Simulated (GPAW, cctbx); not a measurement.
# How far are the atoms of Na3Tl2GaTe4 from free atoms?

Aim: compute the bonding part of the density of Na3Tl2GaTe4, find which reflections carry it, and see how it biases an ordinary refinement.

The start was made by putting kin elements into a known structure type; the compound need not exist, or be stable, in this form. All numbers below are calculated.

## Step 1: Find the equilibrium geometry

The density hangs on the geometry, so cell and atoms are relaxed first, with the symmetry held. The cutoff is set higher than for the density because stress converges slowly with plane waves.

Settings: GPAW 26.7.0, PBE, 570 eV, 3×4×4 k-points (along the axes of the calculation cell), Fermi–Dirac width 0.1 eV, BFGS to 0.03 eV/Å.

```text
cell
1.0
     0.000000000    0.000000000    5.855000000
    -5.861000000    0.000000000    0.000000000
     2.930500000   -7.296000000    0.000000000
Tl Te Ga Na
2 4 1 3
Direct
0.754300000 0.500000000 0.500000000
0.245700000 0.000000000 0.500000000
0.742900000 0.871300000 0.223000000
0.257100000 0.351700000 0.223000000
0.257100000 0.648300000 0.777000000
0.742900000 0.128700000 0.777000000
0.000000000 0.000000000 0.000000000
0.500000000 0.000000000 0.000000000
0.000000000 0.500000000 0.000000000
0.500000000 0.500000000 0.000000000
```

```console
$ OMP_NUM_THREADS=1 mpirun -n 4 gpaw python run.py > gpaw.log
```

```text
BFGS:    0      -25.688824        2.951527
BFGS:    1      -26.369671        2.444774
BFGS:    2      -28.028440        1.584207
BFGS:    3      -28.659467        1.178050
...
BFGS:   32      -30.340485        0.058265
BFGS:   33      -30.341001        0.041471
BFGS:   34      -30.341571        0.024528
cell  7.1778 7.0218 8.1521  115.51 90.00 90.00
volume 370.816 A^3, largest force 0.019 eV/A, largest stress 0.10 GPa
```

The cell moved far, while the k-mesh and basis were chosen for the start, so the final shape may be somewhat biased.

After 34 steps the volume has changed by +48.1 % and the energy by -4.653 eV; the largest stress left is 0.10 GPa. It took 31 min on 4 cores of Arm Neoverse V1 (shared host), peak memory 2.4 GiB.

Relaxed structure: C222 (no. 21), a = 7.0218 Å, b = 14.7146 Å, c = 7.1778 Å, α = 90.00°, β = 90.00°, γ = 90.00°.

```
atom  mult.       x       y       z
 Tl1      4     3/4     3/4  0.8474
 Te1      8  0.2109  0.8869  0.7878
 Ga1      2       0       0       0
 Na1      2       0       0     1/2
 Na2      2     1/2       0       0
 Na3      2     1/2       0     1/2
```

## Step 2: Density and charge transfer

X-rays see the whole electron density, so the PAW density is rebuilt with its core regions. Subtracting spherical free atoms from the same code cancels the cores and leaves the deformation density Δρ, the part due to bonding.

Settings: PBE, 450 eV, 4×4×4 k-points, Fermi–Dirac width 0.1 eV; primitive cell of 10 atoms.

```console
$ OMP_NUM_THREADS=1 mpirun -n 4 gpaw python run.py > gpaw.log
```

```text
|iter:   1|       0s |  -31.165965 | -0.51 |       |
|iter:   2|       4s |  -30.986136 | -2.16 | -1.21 |
|iter:   3|       9s |  -30.550324 | -1.62 | -1.25 |
...
|iter:   8|      33s |  -30.251778c| -6.01 | -3.33 |
|iter:   9|      38s |  -30.251790c| -6.65 | -3.73 |
|iter:  10|      42s |  -30.251790c| -7.52c| -4.41c|
```

```text
gpts.py:43: UserWarning: Initial realspace grid (35,36,40) inconsistent with symmetries.
gpts.py:43: UserWarning: Initial realspace grid (35,36,40) inconsistent with symmetries.
gpts.py:43: UserWarning: Initial realspace grid (35,36,40) inconsistent with symmetries.
gpts.py:43: UserWarning: Initial realspace grid (35,36,40) inconsistent with symmetries.
gpts.py:70: UserWarning: Using symmetrized grid: (40,36,40).
gpts.py:70: UserWarning: Using symmetrized grid: (40,36,40).
gpts.py:70: UserWarning: Using symmetrized grid: (40,36,40).
gpts.py:70: UserWarning: Using symmetrized grid: (40,36,40).
grid (80, 72, 80)  electrons 434.000  moved by bonding 1.835 e
deformation density beyond 0.5 A of the nuclei: max 0.081, min -0.056 e/A^3
atom        x       y       z   Voronoi charge  moment
Tl1    0.5000  0.1526  0.5000      0.277       0.00
Tl2    0.0000  0.8474  0.5000      0.277       0.00
Te3    0.0978  0.2122  0.7738     -0.287       0.00
Te4    0.6760  0.7878  0.7738     -0.287       0.00
Te5    0.3240  0.7878  0.2262     -0.287       0.00
Te6    0.9022  0.2122  0.2262     -0.287       0.00
Ga7    0.0000  0.0000  0.0000      0.076       0.00
Na8    0.0000  0.5000  0.0000      0.157       0.00
Na9    0.5000  0.0000  0.0000      0.117       0.00
Na10   0.5000  0.5000  0.0000      0.243       0.00
mean inner potential of superposed free atoms 11.653 V
total magnetic moment 0.000 muB
```

Deformation density in a plane through the shortest contact of the Te atom at the origin, in 0.01 e/Å³ (clipped at ±99); x from -1.6 to 4.3 Å, y from 2.4 down to -2.4 Å:

```text
 -1  -1  -1  -1  -1  -1  -1  -1  -1   1   3   2  -4   .   .  -1
 -1   0   0   0   0   0  -1  -1  -1   1   2   2  -3  -2  -1  -1
  0   0   1   2   3   2   1   0   0   1   2   5   4   1  -1   0
  0   1   2   3   4   3   2   2   1   0   1   5   8   7   3   1
  0   0   1   2   1   0   1   4   3  -1  -4  -3   1   3   2   1
  0  -1   0  -2   .  -3  -2   5   5  -2  -4   .  -5  -3  -1  -1
 -1  -1   0   .   .   .  -4   6   7  -3   .   .   .  -5  -3  -1
 -1  -1   1  -1   .  -3  -2   5   5  -3  -3   .  -5  -4  -2  -1
  0   0   1   3   2   1   1   3   2  -2  -5  -5  -4  -1  -1  -1
  0   0   1   2   3   2   1   1   0  -2  -3  -2  -1   0   0   0
  0   0   0   1   2   1   1   0  -1  -1  -1  -1   0   0   0  -1
  0   0   0   0   0   0   0   0  -1  -1  -1  -1  -1  -1  -1  -1
  0   0   0   0   0   0   0  -1  -1  -1  -1  -1  -1  -1  -1  -1
```

Atoms in or within 0.15 Å of the plane: Te (0.0, 0.0), Ga (2.7, 0.0) Å. Dots mark points within about 0.45 Å of a nucleus; large values next to them are atomic features.

Te gains most (-0.29 e) and Tl loses most (+0.28 e), in averages over each element's sites; Te is the most electronegative element, but the order of the others doesn't follow electronegativity. Such charges fall far short of formal ones, since overlapping free atoms already put density on their neighbours. Along the shortest contact from the Te atom at the map's origin, Te–Ga at 2.70 Å, Δρ is +0.08 e/Å³ at the midpoint: a modest build-up. At the midpoints of other shortest contacts it is +0.03 (Te–Na, 3.04 Å) and +0.02 (Tl–Te, 3.31 Å) e/Å³. Point values carry grid noise of about 0.01 e/Å³. The run needed 10 iterations, 57 s.

## Step 3: From the density to structure factors

The Fourier components of Δρ, added to those of the free atoms, give the static X-ray structure factors; the Mott–Bethe relation turns them into the Fourier components V of the potential that fast electrons feel.

```text
static structure factors of the conventional cell: F in electrons, V (Mott-Bethe) in volts
   h  k  l      d  |F| table  |F| free   |F| DFT   change   |V| free  |V| DFT  change %
   0  2  0  7.3573   134.420   134.247   133.652   -0.595     0.092    0.107     15.8
   0  0  1  7.1778   313.994   313.889   314.371    0.482     3.206    3.053     -4.8
   1  1  0  6.3372   111.619   111.617   112.047    0.430     1.259    1.152     -8.5
   0  2  1  5.1378   125.384   125.295   125.010   -0.285     1.030    1.076      4.5
   1  1  1  4.7506    56.177    56.129    55.683   -0.446     0.897    0.793    -11.6
   1  3  0  4.0210    11.461    11.458    11.912    0.454     0.236    0.191    -19.2
   0  4  0  3.6787    55.998    55.753    54.787   -0.966     0.105    0.024    -77.0
   0  0  2  3.5889   315.080   315.201   316.283    1.082     2.934    2.848     -2.9
   2  0  0  3.5109   505.142   505.219   506.055    0.836     4.386    4.322     -1.5
   1  3  1  3.5081   530.867   530.980   532.135    1.155     5.090    5.002     -1.7
   0  4  1  3.2737   122.191   122.149   121.724   -0.425     0.703    0.731      4.0
   0  2  2  3.2256   158.124   158.053   157.821   -0.231     1.594    1.609      0.9
   2  2  0  3.1686   348.933   348.794   348.465   -0.329     3.010    3.031      0.7
   2  0  1  3.1538   204.334   204.277   204.538    0.262     1.728    1.712     -0.9
```

The largest X-ray change is +1.16 e on 131, 0.2 % of |F|. For electrons V goes as (Z − F)/g², so a change of F counts against Z − F, which is small at low angle and wherever the atoms' terms cancel: |V| of 040 moves by -77.0 % (0.10 to 0.02 V) against -1.7 % in |F|. These compare absolute values; so weak a component may also change sign. The tabulated Hartree–Fock atoms differ from the free DFT atoms by up to 0.24 e, so the choice of reference atom matters too.

## Step 4: Which functional?

The same geometry is run with other functionals, to see whether the bonding signal is larger than the spread between approximations. Free atoms are LDA for LDA and PBE otherwise. Any other changed setting is in the row's label.

| run | ΔF 131 (e) | ΔF 002 (e) | ΔF 040 (e) | q(Te) (e) | moved (e) | time |
| --- | --- | --- | --- | --- | --- | --- |
| PBE | +1.155 | +1.082 | -0.966 | -0.287 | 1.835 | 57 s |
| LDA | +1.018 | +0.960 | -0.903 | -0.266 | 1.707 | 55 s |
| RPBE | +1.271 | +1.191 | -1.020 | -0.310 | 1.997 | 61 s |

At the base's settings ΔF(131) spans +1.018 to +1.271 e, a spread of 22 % of the PBE value; over the three listed reflections the spread is at most 22 %, so sign and size hold across the functionals. Times are from shared hosts.

## Step 5: Refining ordinary atoms against data with bonding

Routine crystallography fits spherical atoms. To see the bias, intensities are simulated from tabulated atoms plus the DFT change ΔF, so that bonding alone can misfit (17036 reflections of the full sphere, merged to the counts below, to 0.45 Å, 1.5 % proportional noise plus counting noise, assumed isotropic U as listed, Δρ smeared by the mean U) and refined with cctbx over different ranges.

```
                    range  data      R1  GooF  U Tl1 (true 0.0043)  U Te1 (true 0.0051)  U Ga1 (true 0.0062)  U Na1 (true 0.0085)  largest shift (Å)  Δρ max, min (e/Å³)
                 all data  4278  0.0061  0.92               0.0043               0.0051               0.0062               0.0083             0.0001         0.40, -0.58
 low resolution, d > 0.84   666  0.0044  0.94               0.0043               0.0051               0.0061               0.0087             0.0002         0.20, -0.25
     high order, d < 0.75  3340  0.0068  0.92               0.0043               0.0051               0.0062               0.0083             0.0001         0.33, -0.49
occupancies free, d > 0.7  1149  0.0048  0.95               0.0043               0.0051               0.0064               0.0088             0.0002         0.22, -0.35
```

With all data GooF is 0.92, so at this noise the bonding hardly shows; the top residual peak, near noise level, lies 1.53 Å from Te and 2.76 Å from Tl. No U is off by more than 3 s.u. at low resolution. With Tl1 held at 1 and the scale free, the other occupancies refine to Te1 0.999(0.001), Ga1 1.004(0.002), Na1 1.007(0.008) and Na2 0.995(0.008), within three s.u. of full.

## Step 6: Answer

Bonding moves 1.83 e in the primitive cell of Na3Tl2GaTe4 and changes the structure factors of the conventional cell in the table above by at most 1.16 e (131, 0.2 %), and among reflections above 2 % of the strongest by up to 4.0 % (130). The shortest bond, Te–Ga, has Δρ = +0.08 e/Å³ at its midpoint. At the base's settings ΔF(131) spans +1.018 to +1.271 e, a spread of 22 % of the PBE value; over the three listed reflections the spread is at most 22 %, so sign and size hold across the functionals. With all data GooF is 0.92, so at this noise the bonding hardly shows. Limits: static density, frozen cores, no spin–orbit coupling.

[Outputs are excerpts: Python notices, other lines and further rows are left out; steps that failed or that the build refused (PBEsol, TPSS) are not shown.]

[Logs are printed without paths, hosts, clocks, repeated set-up lines and the standing remarks that a program may print on its own settings, such as how far it seeks lower states.]
